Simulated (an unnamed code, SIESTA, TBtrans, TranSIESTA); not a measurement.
# Green-function transport: 3 layers of Al in Au(100), on the host's in-plane sites, part 2 of 4

A study of how the conductance of 3 layers of Al in Au(100), on the host's in-plane sites changes with the level of theory. The current runs along the third cell vector; the first and last atoms are layers of the leads.

SIESTA 5.4.2, TranSIESTA 5.4.2, TBtrans 5.4.2 and the unnamed code; PBE, numerical atomic orbitals (DZP), PseudoDojo norm-conserving files converted to PSML; other levels are named step by step (the session's first sound run).

So far. Step 2 (One principal layer of the lead): SIESTA lists orbital radii in bohr. The longest on the lead's atoms, 6.13 bohr, is 3.24 Å, so two such orbitals overlap up to 6.49 Å; the nearest atoms of layers two apart are 10.63 Å apart. The projectors of the pseudopotentials let the Hamiltonian reach a little farther than the overlap. Step 3 (Self-consistent junction, 0 V, case PBE, DZP): The open region is not held to a fixed charge; it ends 6.9e-4 electron over neutrality, which is small.

**4. Transmission at zero bias, case PBE, DZP**

This step: PBE, numerical atomic orbitals (DZP), PseudoDojo norm-conserving files converted to PSML; open system by non-equilibrium Green functions (TBtrans 5.4.2).

With the Hamiltonian fixed, the transmission follows on an energy grid along the real axis; no further self-consistency is needed.

Input file TBT.fdf:

```
TS.Voltage 0 eV
%block TBT.k
  18 0 0 0.0
  0 18 0 0.0
  0 0 1 0.0
%endblock TBT.k
%block TBT.Contour.line
  from -1.02 eV to 1.02 eV
  delta 0.04 eV
  method mid-rule
%endblock TBT.Contour.line
TBT.T.Bulk true
TBT.DOS.Gf true
TBT.T.Eig 0
TBT.Elecs.Eta 0.0001 eV
%include DEV.fdf
```

Started as:

```console
OMP_NUM_THREADS=1 mpirun -n 4 tbtrans TBT.fdf > dzp.tbt0.out
```

Numbers of over 12 decimals in the logs are rounded to 6 here.

Log:

```text
[set-up: chosen lines alone; mixer, timer, moment and ruler lines and repeats of a warning are left out throughout]
                           *  WELCOME TO TBtrans  *
reinit: Reading from file TBT.fdf
reinit: System Label: DEV
tbt: Number of transport k-points = 164
tbt: Electronic temperature (reference)             =  300.0000 K
tbt: No applied bias
tbt:           >> Electrodes <<
tbt: >> Left
tbt:   Chemical shift                               =    0.000000 eV
tbt:   Electronic temperature                       =  300.000000 K
tbt:   Electrode self-energy imaginary Eta          =  0.1000E-03 eV
tbt: >> Right
tbt:   Chemical shift                               =    0.000000 eV
tbt:   Electronic temperature                       =  300.000000 K
tbt:   Electrode self-energy imaginary Eta          =  0.1000E-03 eV
ts:              >> TBtrans contour <<
 Left principal cell is perfect!
 Right principal cell is perfect!
Region (8): [A]-device
  [ 5 -- 12 ]
  [ 1 -- 4 ]
  [ 5 -- 7 ]
  [ 13 -- 16 ]
  [ 11 -- 12 ]
Region (3): [TRI] device region
tbt: Estimated file size of DEV.TBT.nc: 9.231 MB
[...]
Currents (ensure entire Fermi function window):
Left -> Right, V [V] / I [A]:  0.00000     V /  0.00000     A
Left -> Right, V [V] / P [W]:  0.00000     V /  0.00000     W
```

This step gave:

| Property | Result |
| --- | --- |
| transmission at the Fermi level | 0.6109 |
| open channels of the lead | 0.9287 |
| conductance | 0.6092 G₀ |
| conductance per area | 5.43e14 S/m² |

One spin. Table of transmission by energy, zero at the Fermi level:

```
energy (eV)  transmission
     -1.000         0.503
     -0.960         0.515
     -0.880         0.545
     -0.840         0.538
     -0.800         0.555
     -0.720         0.556
     -0.680         0.555
     -0.640         0.566
     -0.560         0.589
     -0.520         0.593
     -0.440         0.611
     -0.400         0.604
     -0.360         0.579
     -0.280         0.547
     -0.240         0.525
     -0.200         0.553
     -0.120         0.611
     -0.080         0.579
     -0.040         0.610
      0.000         0.611
      0.040         0.609
      0.080         0.625
      0.120         0.632
      0.200         0.638
      0.240         0.639
      0.280         0.634
      0.360         0.611
      0.400         0.601
      0.440         0.604
      0.520         0.617
      0.560         0.641
      0.640         0.645
      0.680         0.653
      0.720         0.650
      0.800         0.648
      0.840         0.643
      0.880         0.621
      0.960         0.643
      1.000         0.649
```

At the mean Fermi level; k in fractions of b1, b2. Transmission by k, the first 40 of 164 rows:

```
      k1       k2    weight         t
 -0.4444        0  0.006173    0.5686
 -0.3889        0  0.006173    0.8771
 -0.3333        0  0.006173    0.8773
 -0.2778        0  0.006173    0.3082
 -0.2222        0  0.006173     0.469
 -0.1667        0  0.006173    0.5381
 -0.1111        0  0.006173     0.462
-0.05556        0  0.006173     0.368
       0        0  0.003086     0.316
     0.5        0  0.003086  9.41e-11
 -0.4444  0.05556  0.006173    0.5926
 -0.3889  0.05556  0.006173    0.8544
 -0.3333  0.05556  0.006173    0.8771
 -0.2778  0.05556  0.006173    0.3601
 -0.2222  0.05556  0.006173    0.4866
 -0.1667  0.05556  0.006173    0.5581
 -0.1111  0.05556  0.006173    0.4907
-0.05556  0.05556  0.006173    0.4099
       0  0.05556  0.006173     0.368
 0.05556  0.05556  0.006173    0.4099
  0.1111  0.05556  0.006173    0.4907
  0.1667  0.05556  0.006173    0.5581
  0.2222  0.05556  0.006173    0.4866
  0.2778  0.05556  0.006173    0.3601
  0.3333  0.05556  0.006173    0.8771
  0.3889  0.05556  0.006173    0.8544
  0.4444  0.05556  0.006173    0.5926
     0.5  0.05556  0.006173  5.81e-10
 -0.4444   0.1111  0.006173    0.5574
 -0.3889   0.1111  0.006173    0.8031
 -0.3333   0.1111  0.006173     0.886
 -0.2778   0.1111  0.006173    0.4648
 -0.2222   0.1111  0.006173    0.5187
 -0.1667   0.1111  0.006173    0.6001
 -0.1111   0.1111  0.006173    0.5503
-0.05556   0.1111  0.006173    0.4907
       0   0.1111  0.006173     0.462
 0.05556   0.1111  0.006173    0.4907
  0.1111   0.1111  0.006173    0.5503
  0.1667   0.1111  0.006173    0.6001
```

Mulliken DOS an atom, one spin over height of the atomic layer and energy from the Fermi level.

Ten even steps from '_' (0.08 states/eV) to '@' (2.02 states/eV), each cell a mean:
```
____......______
______..________
________________
________________
________________
________________
________________
________________
________________
________________
________________
________________
________________
________________
________________
________________
________________
________________
==@@______@@==--
________________
________________
________________
```
Columns: height of the atomic layer (Å) from 9.38 to 23.4; rows upwards: energy from the Fermi level (eV) from -1 to 1.

One spin. The open channels of the lead by energy, zero at the Fermi level:

```
energy (eV)  open channels of the lead
     -1.000                      0.780
     -0.960                      0.781
     -0.880                      0.805
     -0.840                      0.805
     -0.800                      0.830
     -0.720                      0.830
     -0.680                      0.830
     -0.640                      0.867
     -0.560                      0.867
     -0.520                      0.867
     -0.440                      0.867
     -0.400                      0.867
     -0.360                      0.867
     -0.280                      0.879
     -0.240                      0.904
     -0.200                      0.904
     -0.120                      0.929
     -0.080                      0.929
     -0.040                      0.929
      0.000                      0.929
      0.040                      0.929
      0.080                      0.953
      0.120                      0.953
      0.200                      0.953
      0.240                      0.953
      0.280                      0.978
      0.360                      0.990
      0.400                      0.990
      0.440                      0.966
      0.520                      0.978
      0.560                       1.03
      0.640                       1.03
      0.680                       1.03
      0.720                       1.03
      0.800                      0.978
      0.840                       1.00
      0.880                       1.03
      0.960                       1.03
      1.000                       1.03
```

One spin; device region. Table of density of states, device by energy, zero at the Fermi level; read off at these points:

```
energy (eV)  density of states, device (states/eV)
     -1.000                                  0.844
     -0.920                                  0.833
     -0.800                                  0.861
     -0.720                                   15.3
     -0.600                                  0.844
     -0.520                                  0.888
     -0.440                                   1.11
     -0.320                                   1.34
     -0.240                                   1.32
     -0.160                                   1.20
     -0.080                                   1.99
     -0.040                                  0.907
      0.000                                  0.830
      0.040                                  0.820
      0.160                                   1.29
      0.240                                  0.892
      0.320                                   1.07
      0.440                                   1.10
      0.520                                   1.19
      0.600                                   1.00
      0.720                                   1.05
      0.800                                   1.01
      0.920                                   1.37
      1.000                                   2.07
```

The conductance is 0.609 G0. By hand: With G0 = 2e²/h = 77.48 µS, G = 0.609 × 77.48 µS = 47.2 µS, a resistance of 21.2 kΩ a cell. Per area that is a resistance of 0.00184 Ω µm², or 0.637 fΩ m² once the contact resistance of the lead's 0.9309 channels (thermal mean) is taken off.

**5. The same cell by plane waves**

This step: PBE, plane waves with PAW; transmission by layers (unnamed code).

Plane waves have no basis tied to the atoms, so this run checks the orbital bases from outside. It uses PAW potentials and a periodic cell whose end atoms stand for the leads. Level: PBE, plane waves with PAW; transmission by layers.

Input file input.yaml:

```yaml
crystal:
  lattice:
    - [2.9486352775, 0.0, 0.0]
    - [0.0, 2.9486352775, 0.0]
    - [0.0, 0.0, 32.7930478926]
  atoms:
    - { symbol: Au, position: [0.0, 0.0, 0.0317902747] }
    - { symbol: Au, position: [0.5, 0.5, 0.095370824] }
    - { symbol: Au, position: [0.0, 0.0, 0.1589513734] }
    - { symbol: Au, position: [0.5, 0.5, 0.2225319227] }
    - { symbol: Au, position: [0.0, 0.0, 0.2861124721] }
    - { symbol: Au, position: [0.5, 0.5, 0.3496930214] }
    - { symbol: Al, position: [0.0, 0.0, 0.4103921059] }
    - { symbol: Al, position: [0.5, 0.5, 0.4682097253] }
    - { symbol: Al, position: [0.0, 0.0, 0.5260273448] }
    - { symbol: Au, position: [0.5, 0.5, 0.5867264292] }
    - { symbol: Au, position: [0.0, 0.0, 0.6503069786] }
    - { symbol: Au, position: [0.5, 0.5, 0.7138875279] }
    - { symbol: Au, position: [0.0, 0.0, 0.7774680773] }
    - { symbol: Au, position: [0.5, 0.5, 0.8410486266] }
    - { symbol: Au, position: [0.0, 0.0, 0.904629176] }
    - { symbol: Au, position: [0.5, 0.5, 0.9682097253] }
kpoints:
  mp_grid: { grid: [10, 10, 1] }
hamiltonian:
  xc: pbe
scf:
  occupations: { method: fermi_dirac, width: 0.05 }
output:
  transmission: { leads: [[0, 2]], e_range: [-1.0, 1.0], de: 0.04, kmesh: [18, 18] }
  write_potential: true
  write_density: true
  volumetric_format: npy
```

Started as:

```console
dft run input.yaml --threads 4 --pin off --max-ram 16384MiB --backend cpu --events-out ev --progress --plain --runs-dir out
```

Log:

```text
Engine: dft, aarch64-unknown-linux-gnu
Pseudopotentials: kind: paw
Pseudopotential: Au, paw, valence charge 19, recommended cutoff 420 eV (normal), Au.paw
Pseudopotential: Al, paw, valence charge 3, recommended cutoff 420 eV (normal), Al.paw
Functional definition: PBE
  parameter kappa = 0.804
  parameter beta = 0.066725
  exchange = pbe_x(kappa = kappa, mu = beta*pi^2/3)
  correlation = pbe_c(beta = beta)
Crystal: 16 atoms, lattice volume = 285.118 Å³
Basis set: ecut = 420 eV, 5457 PW (Γ)
Bands: 154, of which v1, the nominal top of the filled ones, is band 128 counted from 1 (127 counted from 0)
Symmetry: 16 space group operations
Space group: P4/mmm (ITA 123), of the structure as read, at distance tolerance 6.6e-5 Å
k-points: 21 of 100
Non-local potential: Au, projectors of the file, l = 0: 3, l = 1: 2, l = 2: 2, l = 3: 1
Non-local potential: Al, projectors of the file, l = 0: 2, l = 1: 2, l = 2: 1
PAW form: soft (Blöchl's): semilocal exchange-correlation on the pseudo side does not see the compensation charge
PAW one-centre angular grid: Au, 590 points (default); XC on 64 Gauss nodes
PAW one-centre angular grid: Al, 110 points (default); XC on 64 Gauss nodes
Initial density: superposition of atomic densities (neutral atoms: chi_scale 0, normalization atom), corrected by the library's trained network
Initial wavefunctions: pseudopotential atomic-orbital guess
Functional: x = pbe(κ = 0.804, μ = 0.219515), c = pbe(β = 0.066725)
SCF iter   1: F=—  HF=-172554.266264 eV  |F-HF|=—  |Δ(HF+E_count)|=         —  Δρ=2.99e-3  dr2=2.10e0  ethr=1.77e-3  ⟨swp⟩=5.0  Hψ=10910  notcnv=0  defer=144
preconditioner: auto → Kerker (q_TF=auto, 2.680 Å⁻¹)  [metal: Δε(μ)=0.027 eV  Ē_g=8.868 eV  σ=0.050 eV  W_gap=0.13  n_scr=94 (ndim 8)  ℏωp=27.1 eV  f_vac=0.000  D(μ)=7.73/eV (n_scr^D=50)]
SCF iter   2: F=—  HF=-172554.259082 eV  |F-HF|=—  |Δ(HF+E_count)|=   7.18e-3  Δρ=1.63e-3  dr2=7.52e-1  ethr=8.21e-4  ⟨swp⟩=1.1  Hψ=3743  notcnv=0  defer=190
SCF iter   3: F=—  HF=-172554.252883 eV  |F-HF|=—  |Δ(HF+E_count)|=   6.20e-3  Δρ=4.07e-4  dr2=5.15e-2  ethr=2.94e-4  ⟨swp⟩=1.0  Hψ=2901  notcnv=0  defer=243
SCF iter   4: F=—  HF=-172554.252347 eV  |F-HF|=—  |Δ(HF+E_count)|=   5.36e-4  Δρ=1.84e-4  dr2=2.80e-3  ethr=2.01e-5  ⟨swp⟩=1.0  Hψ=2901  notcnv=0  defer=250
SCF iter   5: F=—  HF=-172554.252295 eV  |F-HF|=—  |Δ(HF+E_count)|=   5.28e-5  Δρ=6.92e-5  dr2=3.60e-4  ethr=1.10e-6  ⟨swp⟩=1.1  Hψ=2909  notcnv=0  defer=250
SCF iter   6: F=—  HF=-172554.252286 eV  |F-HF|=—  |Δ(HF+E_count)|=   8.83e-6  Δρ=2.66e-5  dr2=2.62e-5  ethr=1.41e-7  ⟨swp⟩=1.4  Hψ=2922  notcnv=0  defer=250
SCF iter   7: F=—  HF=-172554.251700 eV  |F-HF|=—  |Δ(HF+E_count)|=   5.86e-4  Δρ=1.09e-5  dr2=2.75e-6  ethr=1.02e-8  ⟨swp⟩=1.2  Hψ=3133  notcnv=0  defer=257
SCF iter   8: F=—  HF=-172554.251700 eV  |F-HF|=—  |Δ(HF+E_count)|=   1.14e-7  Δρ=4.49e-6  dr2=3.26e-7  ethr=1.07e-9  ⟨swp⟩=1.7  Hψ=3057  notcnv=0  defer=257
SCF iter   9: F=-172554.251700 eV  HF=-172554.251700 eV  |F-HF|=1.70e-8  |Δ(HF+E_count)|=   1.51e-8  Δρ=1.67e-6  dr2=2.00e-8  ethr=3.91e-11  ⟨swp⟩=8.5  Hψ=11192  notcnv=0
SCF 1 converged in 9 iterations: F = -172554.251700 eV  dr2 = 2.00e-8
  greatest PAW one-centre occupation: 1.000 electrons in one spin orbital (limit 2), on the Au atom at site 9 (counted from 0), in its partial waves of l = 0
transmission: 276 of 2750 steps passed
transmission: 550 of 2750 steps passed
[...]
transmission: 2750 of 2750 steps passed
SCF converged after 9 iterations
Free energy (F): -172554.251700 eV
Harris-Foulkes:  -172554.251700 eV  (|F-HF|=1.70e-8)
Internal energy: -172554.194154 eV  (E = F + TS)
E sigma→0 (E₀):  -172554.222927 eV
Entropy (-TS):   -0.057546 eV (-3.597 meV/atom)
Fermi energy:    17.119321 eV
--- Per-component energies (eV) ---
  E_band       = -3392.803310
  E_kinetic    = 7919.307363
  E_local      = -96389.127980  (includes V_loc(G=0)·N_el)
  E_nonlocal   = 994.991909
  E_hartree    = 46225.423250
  E_xc         = -3078.528015
  E_vxc        = -3658.402443  (∫ρ·V_xc dr)
  E_paw        = -127588.466014  (= ΣΔE_a)
  E_vpaw       = -4710.461302  (= ΣTr[D̂ρ^β])
  E_aug_tail   = 0.017903  (compensation charges beyond the density's cutoff)
  E_ewald      = -637.812570
  E_smearing   = -0.057546  (= −TS)
  E_closure    = -0.000000  (closes the sum)
  Σ components = -172554.251700   (vs F -172554.251700, Δ=0.00e0)
--- Band table (eV; the first three rows and the last of 21) ---
  k-point 0: bands = [... 124 lower, 15.1294, 15.1796, 15.3003, 15.3003, 15.4687, 15.4687, 16.2970, 16.7806, ... 22 higher]
  k-point 1: bands = [... 124 lower, 15.1236, 15.2439, 15.3563, 15.4336, 15.5315, 15.8013, 17.0387, 17.5339, ... 22 higher]
  k-point 2: bands = [... 124 lower, 15.2771, 15.3160, 15.3267, 15.3368, 16.4635, 16.8173, 17.2683, 18.2310, ... 22 higher]
  k-point 20: bands = [... 124 lower, 18.1180, 18.1740, 18.1740, 18.9273, 18.9273, 19.0252, 19.0252, 20.2767, ... 22 higher]
--- Transmission ---
  basis      : 69 plane waves across, 50 finite elements along
  points     : 55, standing for a mesh of 18 x 18
  energies   : 51 from -1.000000 to 1.000000 eV about the Fermi level, 0.040000 eV apart; the leads are filled to 0.000000 eV, and channels, transmission and decay are at 0.000000 eV
  crystal 0  : Au2, at the sites [0, 2], period 4.1700 Å, over 27.10 Å; its Hamiltonian steps by up to 9.9 meV
    offset         : up to 0.0000 Å between an atom of the period and one for which it stands
    channels       : 9.290123e-1 a spin
    conductance    : none, the energies end too early or step too widely for 300 K: set another output.transmission.e_range or a lower de, or, where they end at an eighth of basis.ecutwfc, a higher one
    slowest decay  : 0.1016 /Å at (0.4444, 0.4444)
  junction   : crystal 0 to crystal 0, -0.70 to 27.93 Å
    transmission   : 6.066146e-1 a spin
    conductance    : none, the energies end too early or step too widely for 300 K: set another output.transmission.e_range or a lower de, or, where they end at an eighth of basis.ecutwfc, a higher one
```

Run time: 98 s. Hardware: 4 threads; peak memory 1.3 GiB; 5.9 min of CPU time.

The column dr2 measures how far the density is from self-consistency, as an energy; F and HF (Harris–Foulkes) agree once it is small.

This step gave:

* free energy: -172554.2517 eV
* transmission at the Fermi level: 0.6066

One spin. Transmission against energy, zero at the Fermi level:

```
energy (eV)  transmission
     -1.000         0.487
     -0.920         0.505
     -0.800         0.525
     -0.720         0.546
     -0.600         0.573
     -0.520         0.584
     -0.440         0.574
     -0.400         0.603
     -0.320         0.577
     -0.240         0.547
     -0.160         0.563
     -0.040         0.587
      0.000         0.607
      0.040         0.606
      0.160         0.634
      0.240         0.631
      0.320         0.641
      0.440         0.610
      0.520         0.613
      0.600         0.658
      0.640         0.659
      0.720         0.660
      0.800         0.655
      0.840         0.666
      0.920         0.634
      1.000         0.651
```

One spin. The open channels of the lead by energy, zero at the Fermi level:

energy (eV), open channels of the lead and a bar from the least value:
```
   -1.000       0.78 
   -0.920       0.78 
   -0.880       0.81 ###
   -0.800       0.83 #####
   -0.720       0.83 #####
   -0.640       0.87 ##########
   -0.600       0.87 ##########
   -0.520       0.87 ##########
   -0.440       0.87 ##########
   -0.360       0.87 ##########
   -0.320       0.89 ############
   -0.240       0.88 ###########
   -0.160       0.90 ##############
   -0.120       0.90 ##############
   -0.040       0.93 ################
    0.000       0.93 ################
    0.040       0.93 ################
    0.120       0.95 ###################
    0.160       0.95 ###################
    0.240       0.95 ###################
    0.320       0.99 #######################
    0.360       0.99 #######################
    0.440       0.99 #######################
    0.520       1.00 #########################
    0.600       1.03 ###########################
    0.640       1.03 ###########################
    0.720       1.03 ###########################
    0.800       1.05 ##############################
    0.880       1.00 #########################
    0.920       1.03 ###########################
    1.000       1.03 ###########################
```

The transmission at the Fermi level is 0.607.

The transmission at the Fermi level comes to 0.607.

(Part 2 of 4 ends here.)

[Logs are printed without paths, hosts, clocks, repeated set-up lines and the standing remarks that a program may print on its own settings, such as how far it seeks lower states.]

[Hosts, paths, dates, database ids (printed as entryN), source tags and the programs' standing remarks are cut or masked in the printed files.]

[The hand estimate by Mott's formula is printed only where it lies within 25 % of the full integral.]
